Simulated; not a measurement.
# Calculated records

## Twisted h-SiC/h-AlN monolayer on bilayer, 52.66° (366 atoms): repeated cells from small to large

The cell holds 366 atoms: 122 Si, 122 C, 61 Al and 61 N. Its edges and angles: a = 24.329 Å, b = 24.329 Å, c = 18.580 Å, α = 90.0°, β = 90.0°, γ = 120.0°. It derives from SiC and AlN. h-SiC (a = 3.1 A) under h-AlN (a = 3.13 A), monolayer on bilayer, commensurate cell of 61 unit cells a layer, twist 52.66 deg, both strained to the mean lattice constant; facing atoms 3.19, 3.39 A apart; 12 A of vacuum; flat layers, displaced by a Gaussian of 0.01 A. Regions: layer 1, 122 atoms (61 Si and 61 C); layer 2, 122 atoms (61 Si and 61 C); layer 3, 122 atoms (61 Al and 61 N). Vacuum lies along c.

```
method                                           : Kohn-Sham DFT, PBEsol, PAW (set soft_2), plane waves (and 2 further levels or steps)
program                                          : unnamed code
settings of one run                              : cutoff 420 eV, 3×3×1 k-mesh, fixed occupations, threads 5, outputs asked (dos, eigenvalues, forces, populations), repeats 1×1×1, PAW set soft 2
cost                                             : 9 runs, 14 min in all on 1 × NVIDIA H100 80GB HBM3 with 5 threads of AMD EPYC 7R13 (Zen 3), shared host (the runs of this entry)
notes                                            : The program’s warnings: device shed and slots ram shed. In some support-function runs the search for missed states was left out or partial. Between filled and empty levels lie 1.70 eV (on the run’s k-points); a semilocal functional tends to put such gaps too low. The geometry was built by rule, was displaced at random and isn’t relaxed at this level: its force components are 0.33 eV/Å r.m.s. Beside vacuum, support functions can miss their usual error bounds without a warning.
free energy per atom                             : -439.9758 eV/atom
r.m.s. force component                           : 0.3265 eV/Å
spacing of highest filled and lowest empty level : 1.7 eV
wall time of the 7 DFT runs                      : 13 min
```

With support functions, the time grows as the 2.1 power of the atom count between the two largest sizes, 1464 and 3294 atoms. With the truncated density matrix, the time grows as the 2.0 power of the atom count between the two largest sizes, 1464 and 3294 atoms.

[Logs are printed without paths, hosts, clocks, repeated set-up lines and the standing remarks that a program may print on its own settings, such as how far it seeks lower states.]

[Hosts, paths, dates, database ids (printed as entryN), source tags and the programs' standing remarks are cut or masked in the printed files.]
